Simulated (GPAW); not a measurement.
# Calculated records

```
MoS2 (2H monolayer): one start, several treatments of the self-energy
1.0
     3.18258    0.00000    0.00000
    -1.59129    2.75620    0.00000
     0.00000    0.00000   14.40000
Mo S
1 2
Direct
  0.33333 0.66667 0.50000
  0.66667 0.33333 0.60857
  0.66667 0.33333 0.39143
# method: DFT, PBE, plane waves, PAW (and 3 further levels or steps)
# program: GPAW 26.7.0
# settings of one run: cutoff 450 eV, GPAW PAW setups 1.2.1 data release, 9×9×1 k-mesh, nbands 215
# cost: 4 runs, 5.7 min in all on 8 MPI ranks of Intel Xeon Platinum 8375C at 2.90GHz (Ice Lake), shared host (the runs of this entry)
# notes: The structure was relaxed with PBE. Limits: no spin-orbit coupling. Bands and cutoff are finite, so the gap is not at the basis limit. The miss can reach some tenths of an eV and take either sign; the mesh is an error of its own.
# one-shot HSE06: 2.174 eV
# G0W0, extrapolated in the cutoff: 2.609 eV
# one-shot PBE0: 2.811 eV
# known limits: not at the basis limit; no spin-orbit coupling
```

```
How the form of the self-energy moves the gap of Te2W (2H monolayer)
1.0
     3.54891    0.00000    0.00000
    -1.77446    3.07345    0.00000
     0.00000    0.00000   14.90000
W Te
1 2
Direct
  0.33333 0.66667 0.50000
  0.66667 0.33333 0.62169
  0.66667 0.33333 0.37831
# method: DFT, PBE, plane waves, PAW (and 3 further levels or steps)
# program: GPAW 26.7.0
# settings of one run: cutoff 450 eV, GPAW PAW setups 1.2.1 data release, 9×9×1 k-mesh, nbands 274
# cost: 4 runs, 15 min in all on 8 MPI ranks of Intel Xeon Platinum 8375C at 2.90GHz (Ice Lake), shared host (the runs of this entry)
# notes: The structure was relaxed with PBE. Limits: no spin-orbit coupling. Bands and cutoff are finite, so the gap is not at the basis limit. The miss can reach some tenths of an eV and take either sign; the mesh is an error of its own. The program warns of a poor linear fit in the extrapolation of some level, so the extrapolated values are rough.
# one-shot HSE06: 1.495 eV
# G0W0, extrapolated in the cutoff: 1.739 eV
# one-shot PBE0: 2.081 eV
# known limits: not at the basis limit; no spin-orbit coupling
```

[Paths, hosts, dates, memory and timing lines, banners, echoed tables and standing remarks are left out of the program output.]

[Logs are printed without paths, hosts, clocks, repeated set-up lines and the standing remarks that a program may print on its own settings, such as how far it seeks lower states.]

[Runs of the session that timed out or met a known fault of the program may be left out.]

[Hosts, paths, dates, database ids (printed as entryN), source tags and the programs' standing remarks are cut or masked in the printed files.]
